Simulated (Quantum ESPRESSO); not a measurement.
# CsCl (caesium chloride type): gap and tunnelling decay against the lattice constant, part 3 of 4

Aim: the equilibrium lattice constant of CsCl (caesium chloride type), and how gap and tunnelling decay along [001] change around it.

Quantum ESPRESSO 7.5; plane-wave DFT, PBE, GBRV ultrasoft pseudopotentials.

So far: The structure; Ground state, a = 3.892 Å; Complex band structure, a = 3.892 Å; SCF with pw.x, a = 4.016 Å.

The structure was built from a prototype and need not be the compound's stable phase.

## Step 5: Complex bands with pwcond.x, a = 4.016 Å

Level of this step: complex band structure by pwcond; plane-wave DFT, PBE, GBRV ultrasoft pseudopotentials (Quantum ESPRESSO).

File a1.cbs.in:

```
&inputcond
  outdir = './out'
  prefixl = 'a1.scf'
  band_file = 'a1.cbs'
  ikind = 0
  ewind = 4.0
  epsproj = 1e-05
  nz1 = 7
  energy0 = 7.02
  denergy = -0.27
/
3
  0.00000000 0.00000000 1.00000000
  0.50000000 0.00000000 1.00000000
  0.50000000 0.50000000 1.00000000
31
```

Started as:

```sh
$ OMP_NUM_THREADS=1 mpirun -n 2 pwcond.x -in a1.cbs.in > a1.cbs.out
```

The log of the run:

```text
[banner, memory and clock lines left out]
Program PWCOND v.7.5 starts
[citation notice left out]

[...]
./out/a1.scf.save/

[...]
negative rho (up, down):  1.529E-02 0.000E+00
     Reading collected, re-writing distributed wavefunctions

===== INPUT FILE containing the left lead =====

     GEOMETRY:

     lattice parameter (alat)  =       7.5891  a.u.
     the volume                =     437.0969 (a.u.)^3
     the cross section         =      57.5950 (a.u.)^2
     l of the unit cell        =       1.0000 (alat)
[...]
-0.2589956  -0.0000000  -0.8100000
 Left moving states:
   k1(2pi/a)   k2(2pi/a)   E-Ef (eV)
   0.2267214  -0.0000000  -0.8100000
   0.2267214  -0.0000000  -0.8100000
   0.2589956  -0.0000000  -0.8100000

---  E-Ef =   -1.0800000  k =    0.5000000   0.5000000
---  ie =         31  ik =          3
 Nchannels of the left tip =            3
 Right moving states:
   k1(2pi/a)   k2(2pi/a)   E-Ef (eV)
  -0.3300178  -0.0000000  -1.0800000
  -0.3300178  -0.0000000  -1.0800000
  -0.3430093  -0.0000000  -1.0800000
 Left moving states:
   k1(2pi/a)   k2(2pi/a)   E-Ef (eV)
   0.3300178  -0.0000000  -1.0800000
   0.3300178  -0.0000000  -1.0800000
   0.3430092  -0.0000000  -1.0800000

[...]
```

Elapsed: 49 s, on 2 MPI ranks of Intel Xeon Platinum 8488C (Sapphire Rapids), shared host; peak memory 0.17 GiB.

Read from the output:

```
peak of the smallest κ at the zone centre : 0.378 Å⁻¹
energy of the peak at the zone centre     : 2.43 eV
peak of the smallest κ at (1/2, 0)        : 0.604 Å⁻¹
peak of the smallest κ at (1/2, 1/2)      : 0.403 Å⁻¹
```

K across = (0, 0) in the cell's reciprocal vectors; values within 0.0025 1/Å of each other count once, columns are sorted by size at each energy, a dash where no further value was kept. The Im kz of the slowest decaying states by energy, zero at the highest filled level of the SCF mesh:

```tsv
energy (eV)	decay 1 (Å⁻¹)	decay 2 (Å⁻¹)	decay 3 (Å⁻¹)
-1.08	0.571	0.576	1.37
-0.81	0.495	0.573	1.35
-0.27	0.563	1.29	1.34
0.00	0.023	0.026	0.556
0.54	0.251	0.541	0.582
0.81	0.293	0.531	0.69
1.35	0.343	0.51	0.96
1.62	0.358	0.497	0.966
1.89	0.368	0.484	0.968
2.43	0.378	0.454	0.94
2.70	0.377	0.436	0.896
3.24	0.367	0.397	0.803
3.51	0.357	0.374	0.751
4.05	0.319	0.329	0.634
4.32	0.286	0.307	0.566
4.59	0.248	0.281	0.486
5.13	0.13	0.207	0.253
5.40	0.147	0.848	1.27
5.94	0.812	1.20	1.23
6.21	0.792	1.17	1.20
6.75	0.166	0.748	1.09
7.02	0.207	0.724	1.05
```

## Step 6: SCF with pw.x, a = 4.14 Å

File a2.scf.in:

```
&control
  prefix = 'a2.scf'
  outdir = './out'
  pseudo_dir = './pseudo'
  calculation = 'scf'
  tprnfor = .true.
/
&system
  ibrav = 0
  nat = 2
  ntyp = 2
  ecutwfc = 40
  ecutrho = 200
  occupations = 'fixed'
  nbnd = 12
/
&electrons
  conv_thr = 1e-09
  mixing_beta = 0.6
  electron_maxstep = 120
/
ATOMIC_SPECIES
  Cs  132.9055  cs_pbe_v1.uspp.F.UPF
  Cl  35.4500  cl_pbe_v1.4.uspp.F.UPF
CELL_PARAMETERS angstrom
  4.14000000000000 0.00000000000000 0.00000000000000
  0.00000000000000 4.14000000000000 0.00000000000000
  0.00000000000000 0.00000000000000 4.14000000000000
ATOMIC_POSITIONS crystal
  Cs  0.000000000000 0.000000000000 0.000000000000
  Cl  0.500000000000 0.500000000000 0.500000000000
K_POINTS automatic
  6 6 6 0 0 0
```

Started as:

```sh
$ OMP_NUM_THREADS=1 mpirun -n 2 pw.x -nk 2 -in a2.scf.in > a2.scf.out
```

The log of the run:

```text
[banner, memory and clock lines left out]
Program PWSCF v.7.5 starts
[...]
Message from routine setup:
[...]
number of electrons       =        16.00
     number of Kohn-Sham states=           12
     kinetic-energy cutoff     =      40.0000  Ry
     charge density cutoff     =     200.0000  Ry
[...]
number of k points=    20
[...]
Dense  grid:    22983 G-vectors     FFT dimensions: (  36,  36,  36)
[...]
negative rho (up, down):  1.550E-02 0.000E+00
     Starting wfcs are   17 randomized atomic wfcs
[...]
negative rho (up, down):  1.590E-02 0.000E+00
[...]
estimated scf accuracy    <       0.07997669 Ry
[...]
negative rho (up, down):  1.531E-02 0.000E+00
[...]
estimated scf accuracy    <       0.01251932 Ry
[...]
negative rho (up, down):  1.501E-02 0.000E+00
[...]
estimated scf accuracy    <       0.00060014 Ry
[...]
negative rho (up, down):  1.505E-02 0.000E+00
[...]
estimated scf accuracy    <       0.00001169 Ry
[...]
negative rho (up, down):  1.506E-02 0.000E+00
[...]
estimated scf accuracy    <       0.00000045 Ry
[...]
negative rho (up, down):  1.505E-02 0.000E+00
[...]
estimated scf accuracy    <       0.00000001 Ry
[...]
negative rho (up, down):  1.505E-02 0.000E+00
[...]
highest occupied, lowest unoccupied level (ev):     2.9334    8.1505
!    total energy              =     -96.64090700 Ry
     estimated scf accuracy    <          5.0E-10 Ry
[...]
one-electron contribution =      -6.95904850 Ry
     hartree contribution      =      10.17283315 Ry
     xc contribution           =     -39.79274527 Ry
     ewald contribution        =     -60.06194638 Ry
     convergence has been achieved in   7 iterations
     negative rho (up, down):  1.505E-02 0.000E+00
[...]
Total force =     0.000000     Total SCF correction =     0.000000
[...]
```

Elapsed: 4.4 s, on 2 MPI ranks; peak memory 0.2 GiB; 8.4 s of CPU time.

This step gave:

| Property | Result |
| --- | --- |
| free energy | -1314.8665 eV |
| valence top, on the run's zero | 2.933 eV |
| conduction bottom, on the run's zero | 8.150 eV |
| gap by band count | 5.217 eV |

The run needed 7 iterations to bring the estimated error under 1e-09 Ry.

## Step 7: Complex bands with pwcond.x, a = 4.14 Å

a2.cbs.in, as its differences from the input of step 5:

```diff
@@ -2,4 +2,4 @@
   outdir = './out'
-  prefixl = 'a1.scf'
-  band_file = 'a1.cbs'
+  prefixl = 'a2.scf'
+  band_file = 'a2.cbs'
   ikind = 0
```

Started as:

```sh
$ OMP_NUM_THREADS=1 mpirun -n 2 pwcond.x -in a2.cbs.in > a2.cbs.out
```

The log of the run:

```text
[banner, memory and clock lines left out]
Program PWCOND v.7.5 starts
[citation notice left out]

[...]
./out/a2.scf.save/

[...]
negative rho (up, down):  1.505E-02 0.000E+00
     Reading collected, re-writing distributed wavefunctions

===== INPUT FILE containing the left lead =====

     GEOMETRY:

     lattice parameter (alat)  =       7.8235  a.u.
     the volume                =     478.8479 (a.u.)^3
     the cross section         =      61.2066 (a.u.)^2
     l of the unit cell        =       1.0000 (alat)
[...]
---  ie =         30  ik =          3
 Nchannels of the left tip =            3
 Right moving states:
   k1(2pi/a)   k2(2pi/a)   E-Ef (eV)
  -0.2848519  -0.0000000  -0.8100000
  -0.2848519  -0.0000000  -0.8100000
  -0.3199359  -0.0000000  -0.8100000
 Left moving states:
   k1(2pi/a)   k2(2pi/a)   E-Ef (eV)
   0.2848519  -0.0000000  -0.8100000
   0.2848519  -0.0000000  -0.8100000
   0.3199359  -0.0000000  -0.8100000

---  E-Ef =   -1.0800000  k =    0.5000000   0.5000000
---  ie =         31  ik =          3
 Nchannels of the left tip =            0
 Right moving states:
   k1(2pi/a)   k2(2pi/a)   E-Ef (eV)
 Left moving states:
   k1(2pi/a)   k2(2pi/a)   E-Ef (eV)

[...]
```

Run time: 55 s. Hardware: 2 MPI ranks; peak memory 0.17 GiB.

This step gave:

```
peak of the smallest κ at the zone centre : 0.376 Å⁻¹
energy of the peak at the zone centre     : 2.16 eV
peak of the smallest κ at (1/2, 0)        : 0.602 Å⁻¹
peak of the smallest κ at (1/2, 1/2)      : 0.416 Å⁻¹
```

K across = (0, 0) in the cell's reciprocal vectors; values within 0.0025 1/Å of each other count once, columns are sorted by size at each energy, a dash where no further value was kept. Table of Im kz of the slowest decaying states by energy, zero at the highest filled level of the SCF mesh:

```tsv
energy (eV)	decay 1 (Å⁻¹)	decay 2 (Å⁻¹)	decay 3 (Å⁻¹)
-1.08	0.599	0.647	1.39
-0.81	0.579	0.595	1.36
-0.54	0.471	0.59	1.33
-0.27	0.214	0.584	1.3
0.00	0.025	0.033	0.577
0.27	0.197	0.487	0.569
0.54	0.261	0.561	0.647
0.81	0.303	0.551	0.772
1.08	0.331	0.54	0.957
1.35	0.351	0.529	0.967
1.62	0.364	0.516	0.972
1.89	0.372	0.503	0.974
2.16	0.376	0.488	0.973
2.43	0.376	0.473	0.958
2.70	0.372	0.456	0.916
2.97	0.365	0.437	0.872
3.24	0.354	0.417	0.825
3.51	0.339	0.396	0.775
3.78	0.319	0.371	0.721
4.05	0.295	0.344	0.662
4.32	0.265	0.313	0.597
4.59	0.226	0.276	0.522
4.86	0.175	0.23	0.432
5.13	0.088	0.167	0.314
5.40	0.045	0.086	0.842
5.67	0.823	1.20	1.21
5.94	0.803	1.17	1.18
6.21	0.782	1.13	1.15
6.48	0.083	0.759	1.09
6.75	0.183	0.735	1.05
7.02	0.223	0.709	1.01
```

K across = (1/2, 0) in the cell's reciprocal vectors; values within 0.0025 1/Å of each other count once, columns are sorted by size at each energy, a dash where no further value was kept. The Im kz of the slowest decaying states by energy, zero at the highest filled level of the SCF mesh:

```tsv
energy (eV)	decay 1 (Å⁻¹)	decay 2 (Å⁻¹)	decay 3 (Å⁻¹)
-1.08	0.654	0.824	0.95
-0.81	0.589	0.722	0.911
-0.54	0.471	0.576	0.874
-0.27	0.231	0.26	0.62
0.00	0.257	0.354	0.365
0.27	0.446	0.454	0.519
0.54	0.502	0.507	0.622
0.81	0.54	0.543	0.681
1.08	0.563	0.572	0.7
1.35	0.579	0.593	0.679
1.62	0.59	0.606	0.659
1.89	0.597	0.615	0.639
2.16	0.602	0.618	0.666
2.43	0.601	0.604	0.617
2.70	0.582	0.604	0.613
3.24	0.542	0.593	0.599
3.51	0.521	0.571	0.578
3.78	0.5	0.545	0.559
4.05	0.477	0.516	0.537
4.32	0.453	0.484	0.51
4.59	0.428	0.448	0.478
4.86	0.4	0.407	0.44
5.13	0.36	0.37	0.392
5.40	0.304	0.332	0.336
5.67	0.231	0.245	0.296
5.94	0.049	0.115	0.247
6.21	0.176	0.478	0.523
6.48	0.458	0.483	0.51
6.75	0.13	0.437	0.468
7.02	0.166	0.389	0.413
```

K across = (1/2, 1/2) in the cell's reciprocal vectors; values within 0.0025 1/Å of each other count once, columns are sorted by size at each energy, a dash where no further value was kept. Table of Im kz of the slowest decaying states by energy, zero at the highest filled level of the SCF mesh:

```tsv
energy (eV)	decay 1 (Å⁻¹)	decay 2 (Å⁻¹)	decay 3 (Å⁻¹)
-1.08	0.076	0.091	0.58
-0.81	0.578	1.55	2.04
-0.54	0.575	1.53	2.02
-0.27	0.227	0.571	1.50
0.00	0.102	0.357	0.566
0.27	0.229	0.435	0.56
0.54	0.292	0.492	0.554
0.81	0.333	0.537	0.546
1.08	0.362	0.538	0.574
1.35	0.382	0.528	0.604
1.62	0.397	0.518	0.631
1.89	0.407	0.506	0.654
2.16	0.413	0.494	0.674
2.43	0.416	0.48	0.693
2.70	0.416	0.466	0.711
3.24	0.407	0.433	0.746
3.51	0.398	0.414	0.766
3.78	0.387	0.394	0.791
4.05	0.371	0.84	0.915
4.32	0.347	0.355	0.861
4.59	0.319	0.333	0.842
4.86	0.288	0.308	0.822
5.13	0.251	0.276	0.801
5.40	0.207	0.236	0.778
5.67	0.149	0.182	0.753
5.94	0.027	0.092	0.725
6.21	0.696	1.44	1.52
6.48	0.662	1.41	1.49
6.75	0.625	1.38	1.46
7.02	0.583	1.35	1.42
```

## Step 8: Self-consistent run, a = 4.264 Å

a3.scf.in, as its differences from the input of step 6:

```diff
@@ -1,3 +1,3 @@
 &control
-  prefix = 'a2.scf'
+  prefix = 'a3.scf'
   outdir = './out'
@@ -25,5 +25,5 @@
 CELL_PARAMETERS angstrom
-  4.14000000000000 0.00000000000000 0.00000000000000
-  0.00000000000000 4.14000000000000 0.00000000000000
-  0.00000000000000 0.00000000000000 4.14000000000000
+  4.26400000000000 0.00000000000000 0.00000000000000
+  0.00000000000000 4.26400000000000 0.00000000000000
+  0.00000000000000 0.00000000000000 4.26400000000000
 ATOMIC_POSITIONS crystal
```

Started as:

```sh
$ OMP_NUM_THREADS=1 mpirun -n 2 pw.x -nk 2 -in a3.scf.in > a3.scf.out
```

The log of the run:

```text
[banner, memory and clock lines left out]
Program PWSCF v.7.5 starts
[...]
Message from routine setup:
[...]
number of electrons       =        16.00
     number of Kohn-Sham states=           12
     kinetic-energy cutoff     =      40.0000  Ry
     charge density cutoff     =     200.0000  Ry
[...]
number of k points=    20
[...]
Dense  grid:    24885 G-vectors     FFT dimensions: (  40,  40,  40)
[...]
negative rho (up, down):  1.576E-02 0.000E+00
     Starting wfcs are   17 randomized atomic wfcs
[...]
negative rho (up, down):  1.616E-02 0.000E+00
[...]
estimated scf accuracy    <       0.08693858 Ry
[...]
negative rho (up, down):  1.554E-02 0.000E+00
[...]
estimated scf accuracy    <       0.01469588 Ry
[...]
negative rho (up, down):  1.523E-02 0.000E+00
[...]
estimated scf accuracy    <       0.00069276 Ry
[...]
negative rho (up, down):  1.527E-02 0.000E+00
[...]
estimated scf accuracy    <       0.00000889 Ry
[...]
negative rho (up, down):  1.528E-02 0.000E+00
[...]
estimated scf accuracy    <       0.00000053 Ry
[...]
negative rho (up, down):  1.527E-02 0.000E+00
[...]
estimated scf accuracy    <          8.0E-09 Ry
[...]
negative rho (up, down):  1.527E-02 0.000E+00
[...]
highest occupied, lowest unoccupied level (ev):     2.2302    7.0686
!    total energy              =     -96.64095454 Ry
     estimated scf accuracy    <          4.0E-10 Ry
[...]
one-electron contribution =      -9.60078630 Ry
     hartree contribution      =      11.03433354 Ry
     xc contribution           =     -39.75919736 Ry
     ewald contribution        =     -58.31530441 Ry
     convergence has been achieved in   7 iterations
     negative rho (up, down):  1.527E-02 0.000E+00
[...]
Total force =     0.000000     Total SCF correction =     0.000000
[...]
```

Elapsed: 5.8 s, on 2 MPI ranks; peak memory 0.18 GiB.

Numbers from this step:

| Item | Value |
| --- | --- |
| free energy | -1314.8672 eV |
| valence top, on the run's zero | 2.230 eV |
| conduction bottom, on the run's zero | 7.069 eV |
| gap by band count | 4.838 eV |

## Step 9: Complex band structure, a = 4.264 Å

a3.cbs.in, as its differences from the input of step 7:

```diff
@@ -2,4 +2,4 @@
   outdir = './out'
-  prefixl = 'a2.scf'
-  band_file = 'a2.cbs'
+  prefixl = 'a3.scf'
+  band_file = 'a3.cbs'
   ikind = 0
```

Started as:

```sh
$ OMP_NUM_THREADS=1 mpirun -n 2 pwcond.x -in a3.cbs.in > a3.cbs.out
```

The log of the run:

```text
[banner, memory and clock lines left out]
Program PWCOND v.7.5 starts
[citation notice left out]

[...]
./out/a3.scf.save/

[...]
negative rho (up, down):  1.527E-02 0.000E+00
     Reading collected, re-writing distributed wavefunctions

===== INPUT FILE containing the left lead =====

     GEOMETRY:

     lattice parameter (alat)  =       8.0578  a.u.
     the volume                =     523.1765 (a.u.)^3
     the cross section         =      64.9280 (a.u.)^2
     l of the unit cell        =       1.0000 (alat)
[...]
---  ie =         30  ik =          3
 Nchannels of the left tip =            3
 Right moving states:
   k1(2pi/a)   k2(2pi/a)   E-Ef (eV)
  -0.3895043  -0.0000000  -0.8100000
  -0.3895043  -0.0000000  -0.8100000
  -0.4110249  -0.0000000  -0.8100000
 Left moving states:
   k1(2pi/a)   k2(2pi/a)   E-Ef (eV)
   0.3895043  -0.0000000  -0.8100000
   0.3895043  -0.0000000  -0.8100000
   0.4110248  -0.0000000  -0.8100000

---  E-Ef =   -1.0800000  k =    0.5000000   0.5000000
---  ie =         31  ik =          3
 Nchannels of the left tip =            0
 Right moving states:
   k1(2pi/a)   k2(2pi/a)   E-Ef (eV)
 Left moving states:
   k1(2pi/a)   k2(2pi/a)   E-Ef (eV)

[...]
```

It took 62 s on 2 MPI ranks; peak memory 0.15 GiB.

This step gave:

| Item | Value |
| --- | --- |
| peak of the smallest κ at (1/2, 1/2) | 0.429 Å⁻¹ |

K across = (0, 0) in the cell's reciprocal vectors; values within 0.0025 1/Å of each other count once, columns are sorted by size at each energy, a dash where no further value was kept. Im kz of the slowest decaying states against energy, zero at the highest filled level of the SCF mesh:

```tsv
energy (eV)	decay 1 (Å⁻¹)	decay 2 (Å⁻¹)	decay 3 (Å⁻¹)
-1.08	0.171	0.621	0.712
-0.81	0.616	0.65	1.36
-0.54	0.555	0.61	1.32
-0.27	0.357	0.603	1.28
0.00	0.02	0.023	0.596
0.27	0.205	0.545	0.587
0.54	0.271	0.578	0.721
0.81	0.312	0.568	0.925
1.08	0.34	0.557	0.963
1.35	0.358	0.545	0.973
1.62	0.369	0.532	0.977
1.89	0.375	0.519	0.978
2.16	0.376	0.504	0.976
2.43	0.373	0.488	0.969
2.70	0.365	0.472	0.927
3.24	0.338	0.434	0.838
3.51	0.317	0.412	0.788
3.78	0.29	0.388	0.735
4.05	0.257	0.361	0.678
4.32	0.213	0.329	0.614
4.59	0.151	0.292	0.541
4.86	0.247	0.454	0.869
5.13	0.186	0.342	0.851
5.40	0.085	0.156	0.833
5.67	0.812	1.16	1.17
5.94	0.791	1.13	2.20
6.21	0.768	1.09	1.10
6.48	0.128	0.744	1.05
6.75	0.207	0.717	1.01
7.02	0.241	0.689	0.965
```

[end of part 3 of 4]

[Logs are printed without paths, hosts, clocks, repeated set-up lines and the standing remarks that a program may print on its own settings, such as how far it seeks lower states.]

[Hosts, paths, dates, database ids (printed as entryN), source tags and the programs' standing remarks are cut or masked in the printed files.]

[Maps of the electrostatic potential energy from the unnamed code leave out the sawtooth potential of an applied field or a dipole correction, so their vacuum need not be flat; planar profiles and work functions include it.]
